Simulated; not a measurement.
Computed results, one entry a study.

```
Work function of Ca(100): what the settings cost and change
1.0
     3.94566    0.00000    0.00000
     0.00000    3.94566    0.00000
     0.00000    0.00000   34.74000
Ca
7
Direct
  0.00000 0.00000 0.25907
  0.50000 0.50000 0.33938
  0.00000 0.00000 0.41969
  0.50000 0.50000 0.50000
  0.00000 0.00000 0.58031
  0.50000 0.50000 0.66062
  0.00000 0.00000 0.74093
# method: plane-wave DFT, PBE, built-in PAW
# program: unnamed code
# settings of one run: metal Ca, face 100, setting cutoff 200 eV
# cost: 13 runs, 14 min in all on 2 threads of Arm Neoverse N1, shared host (the runs of this entry)
# notes: The program’s warnings: cutoff below recommended and xc potential rough in thin density. Against the finest mesh, 15 points along a, the coarser ones are off by -0.23 (2), -0.01 (3) and -0.01 (7) eV. The ladder’s slabs use the tabulated experimental lattice constant (two decimals; a low-temperature value for the alkali metals).
# work function, cutoff 420 eV: 2.779 eV
# work function, cutoff 600 eV: 2.780 eV
# work function, mesh 2x2: 2.548 eV
# work function, fermi_dirac smearing 0.3 eV: 3.029 eV
```

[Logs are printed without paths, hosts, clocks, repeated set-up lines and the standing remarks that a program may print on its own settings, such as how far it seeks lower states.]

[Hosts, paths, dates, database ids (printed as entryN), source tags and the programs' standing remarks are cut or masked in the printed files.]

[Maps of the electrostatic potential energy from the program leave out the sawtooth potential of an applied field or a dipole correction, so their vacuum need not be flat; planar profiles and work functions include it.]
